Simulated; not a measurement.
# Ba on W(100): change of the work function, part 3 of 6

Wanted: Δφ(θ) for Ba/W(100), starting from the top site.

Plane-wave DFT, PBE, built-in PAW (the session's first sound run).

So far, work function, upper face (eV): step 2 (the clean slab) 4.14; step 3 (21 atoms, coverage 0.25 ML, cell 2x2) 2.12.

### 4. Adsorbate added, coverage 0.5 ML

System of this step: BaW10 (Ba/W(100)). The cell holds 22 atoms: 20 W and 2 Ba. Its edges and angles: a = 6.320 Å, b = 6.320 Å, c = 28.184 Å, α = 90.0°, β = 90.0°, γ = 90.0°. Vacuum lies along c.

Another coverage, to see how the dipoles act on each other as their distance changes.

The input, input.yaml:

```yaml
crystal:
  lattice:
    - [6.32, 0.0, 0.0]
    - [0.0, 6.32, 0.0]
    - [0.0, 0.0, 28.1843886847]
  atoms:
    - { symbol: W, position: [0.0, 0.0, 0.3193257126] }
    - { symbol: W, position: [0.25, 0.25, 0.3753851154] }
    - { symbol: W, position: [0.0, 0.0, 0.4313359278] }
    - { symbol: W, position: [0.25, 0.25, 0.489640193] }
    - { symbol: W, position: [0.0, 0.0, 0.5402241949] }
    - { symbol: W, position: [0.0, 0.5, 0.3193257126] }
    - { symbol: W, position: [0.25, 0.75, 0.3753851154] }
    - { symbol: W, position: [0.0, 0.5, 0.4313359278] }
    - { symbol: W, position: [0.25, 0.75, 0.489640193] }
    - { symbol: W, position: [0.0, 0.5, 0.5402241949] }
    - { symbol: W, position: [0.5, 0.0, 0.3193257126] }
    - { symbol: W, position: [0.75, 0.25, 0.3753851154] }
    - { symbol: W, position: [0.5, 0.0, 0.4313359278] }
    - { symbol: W, position: [0.75, 0.25, 0.489640193] }
    - { symbol: W, position: [0.5, 0.0, 0.5402241949] }
    - { symbol: W, position: [0.5, 0.5, 0.3193257126] }
    - { symbol: W, position: [0.75, 0.75, 0.3753851154] }
    - { symbol: W, position: [0.5, 0.5, 0.4313359278] }
    - { symbol: W, position: [0.75, 0.75, 0.489640193] }
    - { symbol: W, position: [0.5, 0.5, 0.5402241949] }
    - { symbol: Ba, position: [0.0, 0.0, 0.6806742874] }
    - { symbol: Ba, position: [0.5, 0.5, 0.6806742874] }
kpoints:
  mp_grid: { grid: [5, 5, 1] }
hamiltonian:
  xc: pbe
scf:
  occupations: { method: fermi_dirac, width: 0.1 }
  convergence: { dr2_threshold: 1.0e-08 }
efield:
  axis: 3
  dipole_correction: true
  ramp_position: 0.97
  ramp_width: 0.06
relax:
  f_tol: 0.02
  max_steps: 60
  constraints: [{ sites: [0, 1, 5, 6, 10, 11, 15, 16] }]
output:
  bader: true
  dos: { projected: true, e_range: [-8, 4] }
  write_potential: true
  write_density: true
  volumetric_format: npy
```

The run is started by

```sh
$ dft run input.yaml --threads 4 --pin off --max-ram 12288MiB --backend cpu --events-out ev --progress --plain --runs-dir out
```

Numbers of over 12 decimals in the logs are rounded to 6 here.

What it wrote:

```text
[...]
Crystal: 22 atoms, lattice volume = 1125.752 Å³
Basis set: ecut = 420 eV, 22075 PW (Γ), exchange–correlation on 90×90×384 points (8 copies of the dense FFT grid, shifted against one another)
Bands: 180, of which v1, the nominal top of the filled ones, is band 150 counted from 1 (149 counted from 0)
Symmetry: 16 space group operations
[...]
k-points: 6 of 25
[...]
SCF iter   1: F=—  HF=-219575.686364 eV  |F-HF|=—  |Δ(HF+E_count)|=         —  Δρ=6.35e-3  dr2=4.86e0  ethr=1.77e-3  p=0.375 e·Å  D=6.03e-2 V/Å  ΔV_dip=-1.70 eV  dr2_dipole=1.89e0  V_vac-E_F(+/−)=2.75/4.45 eV  ⟨swp⟩=15.7  Hψ=6724  notcnv=0
[...]
SCF iter  11: F=-219575.509599 eV  HF=-219575.509599 eV  |F-HF|=2.62e-10  |Δ(HF+E_count)|=   8.35e-9  Δρ=3.72e-7  dr2=6.73e-9  ethr=3.33e-12  p=0.348 e·Å  D=5.59e-2 V/Å  ΔV_dip=-1.58 eV  dr2_dipole=2.76e-11  V_vac-E_F(+/−)=2.67/4.25 eV  ⟨swp⟩=13.2  Hψ=9699  notcnv=0
SCF 1 converged in 11 iterations: F = -219575.509599 eV  dr2 = 6.73e-9
[...]
relax step   1: F+E_penalty+E_count = -219575.50959937 eV  Δ(F+E_penalty+E_count) = +0.000e0 eV  max|allowed force component| = 6.339e-1 eV/Å  Δτ_max = 0.0000 Å  (11 SCF iters, accepted)
[...]
SCF iter  11: F=-219575.795637 eV  HF=-219575.795637 eV  |F-HF|=2.82e-9  |Δ(HF+E_count)|=   5.03e-9  Δρ=3.88e-7  dr2=4.88e-9  ethr=3.33e-12  p=0.352 e·Å  D=5.65e-2 V/Å  ΔV_dip=-1.59 eV  dr2_dipole=3.93e-10  V_vac-E_F(+/−)=2.65/4.25 eV  ⟨swp⟩=13.2  Hψ=8497  notcnv=0
SCF 2 converged in 11 iterations: F = -219575.795637 eV  dr2 = 4.88e-9
relax step   2: F+E_penalty+E_count = -219575.79563697 eV  Δ(F+E_penalty+E_count) = -2.860e-1 eV  max|allowed force component| = 6.476e-1 eV/Å  Δτ_max = 0.1939 Å  (11 SCF iters, accepted)
SCF iter   1: F=—  HF=-219576.112246 eV  |F-HF|=—  |Δ(HF+E_count)|=         —  Δρ=3.36e-3  dr2=2.05e0  ethr=2.73e-3  p=0.352 e·Å  D=5.65e-2 V/Å  ΔV_dip=-1.59 eV  dr2_dipole=2.17e-1  V_vac-E_F(+/−)=2.68/4.27 eV  ⟨swp⟩=5.2  Hψ=2474  notcnv=0
[...]
SCF iter  11: F=-219576.057299 eV  HF=-219576.057299 eV  |F-HF|=8.73e-11  |Δ(HF+E_count)|=   1.65e-8  Δρ=2.23e-7  dr2=1.60e-9  ethr=3.33e-12  p=0.355 e·Å  D=5.70e-2 V/Å  ΔV_dip=-1.61 eV  dr2_dipole=2.41e-10  V_vac-E_F(+/−)=2.64/4.25 eV  ⟨swp⟩=11.7  Hψ=8274  notcnv=0
SCF 3 converged in 11 iterations: F = -219576.057299 eV  dr2 = 1.60e-9
relax step   3: F+E_penalty+E_count = -219576.05729902 eV  Δ(F+E_penalty+E_count) = -2.617e-1 eV  max|allowed force component| = 5.559e-1 eV/Å  Δτ_max = 0.1957 Å  (11 SCF iters, accepted)
[...]
relax step   4: F+E_penalty+E_count = -219576.25010502 eV  Δ(F+E_penalty+E_count) = -1.928e-1 eV  max|allowed force component| = 4.291e-1 eV/Å  Δτ_max = 0.1950 Å  (11 SCF iters, accepted)
[...]
relax step   5: F+E_penalty+E_count = -219576.38882659 eV  Δ(F+E_penalty+E_count) = -1.387e-1 eV  max|allowed force component| = 2.659e-1 eV/Å  Δτ_max = 0.1952 Å  (11 SCF iters, accepted)
[...]
relax step   6: F+E_penalty+E_count = -219576.45062431 eV  Δ(F+E_penalty+E_count) = -6.180e-2 eV  max|allowed force component| = 6.169e-2 eV/Å  Δτ_max = 0.1950 Å  (11 SCF iters, accepted)
[...]
relax step   7: F+E_penalty+E_count = -219576.45185755 eV  Δ(F+E_penalty+E_count) = -1.233e-3 eV  max|allowed force component| = 3.254e-2 eV/Å  Δτ_max = 0.0207 Å  (9 SCF iters, accepted)
SCF iter   1: F=—  HF=-219576.451928 eV  |F-HF|=—  |Δ(HF+E_count)|=         —  Δρ=1.76e-4  dr2=5.67e-3  ethr=1.41e-6  p=0.381 e·Å  D=6.13e-2 V/Å  ΔV_dip=-1.73 eV  dr2_dipole=2.01e-3  V_vac-E_F(+/−)=2.53/4.25 eV  ⟨swp⟩=2.0  Hψ=1771  notcnv=0
[...]
SCF iter   7: F=-219576.451942 eV  HF=-219576.451942 eV  |F-HF|=3.49e-10  |Δ(HF+E_count)|=   1.87e-8  Δρ=2.76e-7  dr2=3.69e-9  ethr=3.33e-12  p=0.381 e·Å  D=6.13e-2 V/Å  ΔV_dip=-1.73 eV  dr2_dipole=1.14e-10  V_vac-E_F(+/−)=2.53/4.25 eV  ⟨swp⟩=11.5  Hψ=8739  notcnv=0
SCF 8 converged in 7 iterations: F = -219576.451942 eV  dr2 = 3.69e-9
relax step   8: F+E_penalty+E_count = -219576.45194197 eV  Δ(F+E_penalty+E_count) = -8.443e-5 eV  max|allowed force component| = 3.215e-3 eV/Å  Δτ_max = 0.0029 Å  (7 SCF iters, accepted)
[...]
SCF converged after 7 iterations
Free energy (F): -219576.451942 eV
[...]
Internal energy: -219575.589550 eV  (E = F + TS)
E sigma→0 (E₀):  -219576.020746 eV
Entropy (-TS):   -0.862392 eV (-39.200 meV/atom)
Fermi energy:    4.993589 eV
Dipole field:    D = 0.061263 V/Å  (p = 0.381138 e·Å, saw-weighted, corrected)
Work function:   Φ+ = 2.5262 eV   Φ− = 4.2529 eV
[...]
--- Forces (eV/Å), atoms counted from 1 ---
  atom   1  W      0.00000000    -0.00000000     1.27915540
  atom   2  W     -0.00000000     0.00000000    -1.26388522
  atom   3  W      0.00000000    -0.00000000     0.00229132
  atom   4  W      0.00000000    -0.00000000    -0.00321514
  atom   5  W     -0.00000000    -0.00000000    -0.00249204
  atom   6  W      0.00000000    -0.00000000     1.25281052
  atom   7  W     -0.00000000     0.00000000    -1.26388522
  atom   8  W      0.00000000    -0.00000000     0.00237024
  atom   9  W     -0.00000000    -0.00000000    -0.00321514
  atom  10  W     -0.00000000     0.00000000    -0.00307007
  atom  11  W      0.00000000    -0.00000000     1.25281052
  atom  12  W     -0.00000000     0.00000000    -1.26388522
  atom  13  W      0.00000000    -0.00000000     0.00237024
  atom  14  W     -0.00000000    -0.00000000    -0.00321514
  atom  15  W     -0.00000000     0.00000000    -0.00307007
  atom  16  W      0.00000000    -0.00000000     1.27915540
  atom  17  W     -0.00000000     0.00000000    -1.26388522
  atom  18  W      0.00000000    -0.00000000     0.00229132
  atom  19  W      0.00000000    -0.00000000    -0.00321514
  atom  20  W     -0.00000000    -0.00000000    -0.00249204
  atom  21  Ba     0.00000000    -0.00000000     0.00313007
  atom  22  Ba     0.00000000    -0.00000000     0.00313007
  max |Σ_I F_I| component: 1.06e-5 eV/Å
--- Band table (eV; the first three rows and the last of 6) ---
  k-point 0: bands = [... 146 lower, 4.9770, 4.9770, 5.0506, 5.0812, 5.0978, 5.0978, 5.1596, 5.2022, ... 26 higher]
  k-point 1: bands = [... 146 lower, 4.8904, 4.9286, 4.9577, 5.2025, 5.2187, 5.2281, 5.3350, 5.3478, ... 26 higher]
  k-point 2: bands = [... 146 lower, 4.8380, 4.8560, 4.8896, 4.9693, 5.0581, 5.3714, 5.3966, 5.4181, ... 26 higher]
  k-point 5: bands = [... 146 lower, 4.6457, 4.6620, 4.7791, 4.7883, 4.7955, 4.9003, 4.9363, 4.9511, ... 26 higher]
--- Relaxed structure (8 steps of the walk, 8 accepted, 0 SCFs on fresh bases) ---
  F+E_penalty+E_count = -219576.45194197 eV   max|allowed force component| = 3.215e-3 eV/Å
  atoms:
    - { symbol: W, position: [0.0, 0.0, 0.319326] }
    - { symbol: W, position: [0.250000, 0.250000, 0.375385] }
    - { symbol: W, position: [1.237545105825718e-19, 0, 0.431479] }
    - { symbol: W, position: [0.250000, 0.250000, 0.489322] }
    - { symbol: W, position: [-6.145566236402383e-19, 0, 0.539515] }
    - { symbol: W, position: [0.0, 0.500000, 0.319326] }
    - { symbol: W, position: [0.250000, 0.75, 0.375385] }
    - { symbol: W, position: [3.1080990012545143e-19, 0.500000, 0.431695] }
    - { symbol: W, position: [0.250000, 0.75, 0.489322] }
    - { symbol: W, position: [2.888913622702645e-18, 0.500000, 0.543558] }
    - { symbol: W, position: [0.500000, 0.0, 0.319326] }
    - { symbol: W, position: [0.75, 0.250000, 0.375385] }
    - { symbol: W, position: [0.500000, 0, 0.431695] }
    - { symbol: W, position: [0.75, 0.250000, 0.489322] }
    - { symbol: W, position: [0.500000, 0, 0.543558] }
    - { symbol: W, position: [0.500000, 0.500000, 0.319326] }
    - { symbol: W, position: [0.75, 0.75, 0.375385] }
    - { symbol: W, position: [0.500000, 0.500000, 0.431479] }
    - { symbol: W, position: [0.75, 0.75, 0.489322] }
    - { symbol: W, position: [0.500000, 0.500000, 0.539515] }
    - { symbol: Ba, position: [-3.065306231438904e-17, 0, 0.645296] }
    - { symbol: Ba, position: [0.500000, 0.500000, 0.645296] }
--- Bader charges: 22 sites ---
  site symbol  charge [e]  shift [e]
     0      W     -0.0816     0.0000
     1      W      0.0573     0.0000
     2      W      0.0758     0.0000
     3      W      0.0412     0.0000
     4      W     -0.3709     0.0000
     5      W     -0.0852     0.0000
     6      W      0.0573     0.0000
     7      W      0.0473     0.0000
     8      W      0.0412     0.0000
     9      W     -0.3748     0.0000
    10      W     -0.0852     0.0000
    11      W      0.0573     0.0000
    12      W      0.0473     0.0000
    13      W      0.0412     0.0000
    14      W     -0.3748     0.0000
    15      W     -0.0816     0.0000
    16      W      0.0573     0.0000
    17      W      0.0758     0.0000
    18      W      0.0412     0.0000
    19      W     -0.3709     0.0000
    20     Ba      0.5924     0.0000
    21     Ba      0.5924     0.0000
  estimated error of the sums over rays = 8.4e-4 e
```

The job ended after 7.9 min (4 threads of Arm Neoverse V1, shared host; peak memory 4.4 GiB; 32 min of CPU time).

Relaxation path:

```
step  energy less that of the first step (eV)  largest force component (eV/Å)
   1                                   0.0000                          0.6339
   2                                  -0.2860                          0.6476
   3                                  -0.5477                          0.5559
   4                                  -0.7405                          0.4291
   5                                  -0.8792                          0.2659
   6                                  -0.9410                          0.0617
   7                                  -0.9423                          0.0325
   8                                  -0.9423                          0.0032
```

Forces are held to the 16 operations that the run works with; a distortion that breaks them can't arise in this run.

The atoms that moved most (Å):

```
atom     dx     dy      dz  length
Ba21  0.000  0.000  -0.997   0.997
Ba22  0.000  0.000  -0.997   0.997
 W15  0.000  0.000   0.094   0.094
 W10  0.000  0.000   0.094   0.094
  W5  0.000  0.000  -0.020   0.020
 W20  0.000  0.000  -0.020   0.020
 W13  0.000  0.000   0.010   0.010
  W8  0.000  0.000   0.010   0.010
```

The relaxed structure:

```cif
data_structure
_symmetry_space_group_name_H-M 'P 1'
_symmetry_Int_Tables_number 1
_cell_length_a 6.3200
_cell_length_b 6.3200
_cell_length_c 28.1844
_cell_angle_alpha 90.000
_cell_angle_beta 90.000
_cell_angle_gamma 90.000
_cell_volume 1125.75
loop_
_atom_site_label
_atom_site_type_symbol
_atom_site_fract_x
_atom_site_fract_y
_atom_site_fract_z
_atom_site_occupancy
W1 W 0.00000 0.00000 0.31933 1
W2 W 0.25000 0.25000 0.37539 1
W3 W 0.00000 0.00000 0.43148 1
W4 W 0.25000 0.25000 0.48932 1
W5 W 0.00000 0.00000 0.53951 1
W6 W 0.00000 0.50000 0.31933 1
W7 W 0.25000 0.75000 0.37539 1
W8 W 0.00000 0.50000 0.43169 1
W9 W 0.25000 0.75000 0.48932 1
W10 W 0.00000 0.50000 0.54356 1
W11 W 0.50000 0.00000 0.31933 1
W12 W 0.75000 0.25000 0.37539 1
W13 W 0.50000 0.00000 0.43169 1
W14 W 0.75000 0.25000 0.48932 1
W15 W 0.50000 0.00000 0.54356 1
W16 W 0.50000 0.50000 0.31933 1
W17 W 0.75000 0.75000 0.37539 1
W18 W 0.50000 0.50000 0.43148 1
W19 W 0.75000 0.75000 0.48932 1
W20 W 0.50000 0.50000 0.53951 1
Ba21 Ba 0.00000 0.00000 0.64530 1
Ba22 Ba 0.50000 0.50000 0.64530 1
```

This step gave:

| Property | Result |
| --- | --- |
| energy at zero smearing | -219576.0207 eV |
| work function, upper face | 2.526 eV |
| work function, lower face | 4.253 eV |
| dipole along the normal | 0.3811 e·Å |
| step between the vacuum levels | -1.727 eV |

Running mean over 1.58 Å of the planar mean; the ramp of the sawtooth is left out. Electron's electrostatic potential energy less the Fermi level against z:

```csv
z (Å),electron's electrostatic potential energy less the Fermi level (eV)
3.5,4.25
4.0,4.25
4.5,4.25
5.0,4.24
5.5,4.22
6.0,4.16
6.5,3.98
7.0,3.42
7.5,1.72
8.0,-2.55
8.5,-7.96
9.0,-11.3
9.5,-12.1
10.0,-12.3
10.5,-12.5
11.0,-12.6
11.5,-12.6
12.0,-12.6
12.5,-12.3
13.0,-12.2
13.5,-12.4
14.0,-13.1
14.5,-13.4
15.0,-12.6
15.5,-10.1
16.0,-5.46
16.5,-1.13
17.0,-0.593
17.5,-2.97
18.0,-5.25
18.5,-5.24
19.0,-3.08
19.5,-0.514
20.0,1.20
20.5,1.93
21.0,2.26
21.5,2.41
22.0,2.48
22.5,2.51
23.0,2.52
23.5,2.52
24.0,2.52
24.5,2.53
25.0,2.53
```

The density of states has structure finer than the step of the table below, so its rows give means over 0.25 eV, whole bins alone (the curve runs from -8 to 1.8 eV). Peaks (eV: height): -2.770: 47.7, -2.500: 51.7, -2.410: 45.1, 0.450: 54.7, 0.840: 43.8, 1.170: 43.2, 1.500: 57.8.

The density of states by energy, zero at the Fermi level; means over each step:

| energy (eV) | density of states (states/eV a cell) |
| --- | --- |
| -7.75 | 1.76 |
| -7.50 | 0.885 |
| -7.25 | 0.535 |
| -7.00 | 1.93 |
| -6.75 | 4.65 |
| -6.50 | 1.23 |
| -6.25 | 4.98 |
| -6.00 | 5.04 |
| -5.75 | 8.39 |
| -5.50 | 12.6 |
| -5.25 | 10.4 |
| -5.00 | 18.5 |
| -4.75 | 11.7 |
| -4.50 | 11.8 |
| -4.25 | 21.1 |
| -4.00 | 26.7 |
| -3.75 | 19.7 |
| -3.50 | 7.66 |
| -3.25 | 17.1 |
| -3.00 | 30.0 |
| -2.75 | 19.9 |
| -2.50 | 33.5 |
| -2.25 | 27.5 |
| -2.00 | 21.3 |
| -1.75 | 25.2 |
| -1.50 | 21.6 |
| -1.25 | 23.9 |
| -1.00 | 8.71 |
| -0.75 | 18.7 |
| -0.50 | 29.1 |
| -0.25 | 22.7 |
| 0.00 | 29.1 |
| 0.25 | 24.0 |
| 0.50 | 27.4 |
| 0.75 | 24.3 |
| 1.00 | 24.1 |
| 1.25 | 25.6 |
| 1.50 | 31.0 |

Projected DOS per atom over height of the atomic layer and energy from the Fermi level. Layers: W4 W4 W4 W4 W4 Ba2 from below.

Values in states/eV, 22 rows by 6 columns, each cell a mean:
```
1.82 1.27 1.18 0.89 0.53 0.16
1.53 0.61 0.90 0.45 0.77 0.26
1.24 0.52 0.95 0.59 1.38 0.44
1.65 0.41 0.51 0.47 1.64 0.34
2.10 0.43 0.50 0.47 1.70 0.54
1.68 0.75 0.42 0.81 1.89 0.63
0.85 0.61 0.51 0.64 0.88 0.33
1.30 0.92 1.06 0.88 1.24 0.49
1.29 1.01 1.20 0.96 1.42 0.16
1.53 1.41 1.39 1.37 1.55 0.02
0.94 1.58 1.38 1.67 1.04 0.01
0.50 0.89 0.61 0.83 0.56 0.02
0.61 1.17 0.85 1.16 0.67 0.03
1.21 1.26 1.16 1.23 1.23 0.05
0.37 0.62 0.83 0.67 0.44 0.04
0.34 0.88 1.29 0.89 0.37 0.01
0.19 0.53 0.68 0.54 0.21 0.01
0.17 0.39 0.44 0.40 0.18 0.01
0.10 0.19 0.16 0.19 0.10 0.01
0.11 0.21 0.19 0.21 0.12 0.01
0.02 0.05 0.07 0.05 0.02 0.00
0.03 0.11 0.15 0.11 0.04 0.00
```
Columns: height of the atomic layer (Å) from 9 to 18.2 (not evenly spaced); rows upwards: energy from the Fermi level (eV) from -7.96 to 1.75.

The relaxation took 8 steps and lowered the energy by 0.94 eV; the largest force on the free atoms ends at 0.0032 eV/Å.

The covered face has 2.53 eV, -1.61 eV against the clean one; the bare back face has moved by +0.00 eV, a measure of how thin the slab is.

### 5. Work function against coverage

This step: plane-wave DFT, PBE, built-in PAW; work function against coverage.

The runs are now put side by side.

This step gave:

```yaml
work_function_of_the_clean_face: 4.140 eV
largest_change_of_the_work_function: -2.024 eV
```

Work function of the covered face against coverage:

```csv
coverage (adsorbates/nm²),work function of the covered face (eV)
0.00,4.14
2.50,2.12
5.01,2.53
```

The dipole per adsorbate comes from the change of the cell's dipole. Coverage, by row:

```csv
coverage (1/nm²),coverage (ML),work function (eV),change (eV),"dipole per adsorbate, positive end outwards (debye)",mean height of the added atoms over the highest substrate atom (Å)
2.504,0.25,2.116,-2.024,2.141,2.819
5.007,0.5,2.526,-1.614,0.857,2.867
```

### 6. The 0.25 ML cell at another level of theory, cutoff 420 eV, functional revpbe

This step: plane-wave DFT, revPBE, built-in PAW.

System of this step: BaW20 (Ba/W(100)). The cell holds 21 atoms: 20 W and 1 Ba. Cell: a = 6.320 Å, b = 6.320 Å, c = 28.184 Å, α = 90.0°, β = 90.0°, γ = 90.0°. Vacuum lies along c.

The geometry is kept and the functional is revPBE.

The input, input.yaml:

```yaml
crystal:
  lattice:
    - [6.32, 0.0, 0.0]
    - [0.0, 6.32, 0.0]
    - [0.0, 0.0, 28.1843886847]
  atoms:
    - { symbol: W, position: [0.0, 0.0, 0.3193257126] }
    - { symbol: W, position: [0.25, 0.25, 0.3753851154] }
    - { symbol: W, position: [0.0, 0.0, 0.4315121435] }
    - { symbol: W, position: [0.2517731092, 0.2517731092, 0.4893446005] }
    - { symbol: W, position: [0.0, 0.0, 0.5392120287] }
    - { symbol: W, position: [0.0, 0.5, 0.3193257126] }
    - { symbol: W, position: [0.25, 0.75, 0.3753851154] }
    - { symbol: W, position: [0.0, 0.5, 0.4315409352] }
    - { symbol: W, position: [0.2517731092, 0.7482268908, 0.4893446005] }
    - { symbol: W, position: [0.0, 0.5, 0.5414548987] }
    - { symbol: W, position: [0.5, 0.0, 0.3193257126] }
    - { symbol: W, position: [0.75, 0.25, 0.3753851154] }
    - { symbol: W, position: [0.5, 0.0, 0.4315409352] }
    - { symbol: W, position: [0.7482268908, 0.2517731092, 0.4893446005] }
    - { symbol: W, position: [0.5, 0.0, 0.5414548987] }
    - { symbol: W, position: [0.5, 0.5, 0.3193257126] }
    - { symbol: W, position: [0.75, 0.75, 0.3753851154] }
    - { symbol: W, position: [0.5, 0.5, 0.4313628749] }
    - { symbol: W, position: [0.7482268908, 0.7482268908, 0.4893446005] }
    - { symbol: W, position: [0.5, 0.5, 0.5409561076] }
    - { symbol: Ba, position: [0.0, 0.0, 0.6414837863] }
kpoints:
  mp_grid: { grid: [5, 5, 1] }
hamiltonian:
  xc: revpbe
scf:
  occupations: { method: fermi_dirac, width: 0.1 }
  convergence: { dr2_threshold: 1.0e-08 }
efield:
  axis: 3
  dipole_correction: true
  ramp_position: 0.97
  ramp_width: 0.06
output:
  write_potential: true
  write_density: true
  volumetric_format: npy
```

What it wrote:

```text
[...]
Crystal: 21 atoms, lattice volume = 1125.752 Å³
Basis set: ecut = 420 eV, 22075 PW (Γ)
Bands: 174, of which v1, the nominal top of the filled ones, is band 145 counted from 1 (144 counted from 0)
Symmetry: 8 space group operations
[...]
k-points: 6 of 25
[...]
SCF iter   1: F=—  HF=-213815.395948 eV  |F-HF|=—  |Δ(HF+E_count)|=         —  Δρ=7.80e-3  dr2=1.54e1  ethr=1.77e-3  p=0.642 e·Å  D=1.03e-1 V/Å  ΔV_dip=-2.91 eV  dr2_dipole=8.07e0  V_vac-E_F(+/−)=1.52/4.43 eV  ⟨swp⟩=13.5  Hψ=5934  notcnv=0
[...]
SCF iter  12: F=-213815.155673 eV  HF=-213815.155673 eV  |F-HF|=9.31e-10  |Δ(HF+E_count)|=   1.32e-8  Δρ=3.36e-7  dr2=3.69e-9  ethr=3.45e-12  p=0.465 e·Å  D=7.47e-2 V/Å  ΔV_dip=-2.10 eV  dr2_dipole=3.68e-10  V_vac-E_F(+/−)=2.01/4.11 eV  ⟨swp⟩=8.8  Hψ=4173  notcnv=0
SCF 1 converged in 12 iterations: F = -213815.155673 eV  dr2 = 3.69e-9
[...]
SCF converged after 12 iterations
Free energy (F): -213815.155673 eV
[...]
Internal energy: -213814.366049 eV  (E = F + TS)
E sigma→0 (E₀):  -213814.760861 eV
Entropy (-TS):   -0.789624 eV (-37.601 meV/atom)
Fermi energy:    4.748434 eV
Dipole field:    D = 0.074677 V/Å  (p = 0.464590 e·Å, saw-weighted, corrected)
Work function:   Φ+ = 2.0059 eV   Φ− = 4.1107 eV
[...]
--- Band table (eV; the first three rows and the last of 6) ---
  k-point 0: bands = [... 141 lower, 4.7843, 4.7843, 4.8035, 4.8091, 4.8614, 4.8614, 4.9180, 5.2219, ... 25 higher]
  k-point 1: bands = [... 141 lower, 4.4668, 4.7254, 4.7762, 4.9591, 4.9635, 5.0794, 5.2298, 5.2814, ... 25 higher]
  k-point 2: bands = [... 141 lower, 4.4786, 4.6854, 4.6944, 4.7581, 4.8177, 5.1584, 5.1785, 5.1936, ... 25 higher]
  k-point 5: bands = [... 141 lower, 4.4263, 4.4292, 4.4896, 4.5368, 4.5488, 4.5815, 4.6598, 4.6971, ... 25 higher]
```

The job ended after 80 s (4 threads; peak memory 3.9 GiB).

Numbers from this step:

* energy at zero smearing: -213814.7609 eV
* work function, upper face: 2.006 eV
* work function, lower face: 4.111 eV
* dipole along the normal: 0.4646 e·Å
* step between the vacuum levels: -2.105 eV

The work function comes to 2.01 eV, -0.11 eV from the first level.

[end of part 3 of 6]

[Logs are printed without paths, hosts, clocks, repeated set-up lines and the standing remarks that a program may print on its own settings, such as how far it seeks lower states.]

[Hosts, paths, dates, database ids (printed as entryN), source tags and the programs' standing remarks are cut or masked in the printed files.]

[Maps of the electrostatic potential energy from the program leave out the sawtooth potential of an applied field or a dipole correction, so their vacuum need not be flat; planar profiles and work functions include it.]

[The density of states shown here was stored with 400 of the rows of the run's finer table, so its peaks can read low, often by over a quarter, or be missed, and its means over a window can be off by a tenth or more.]
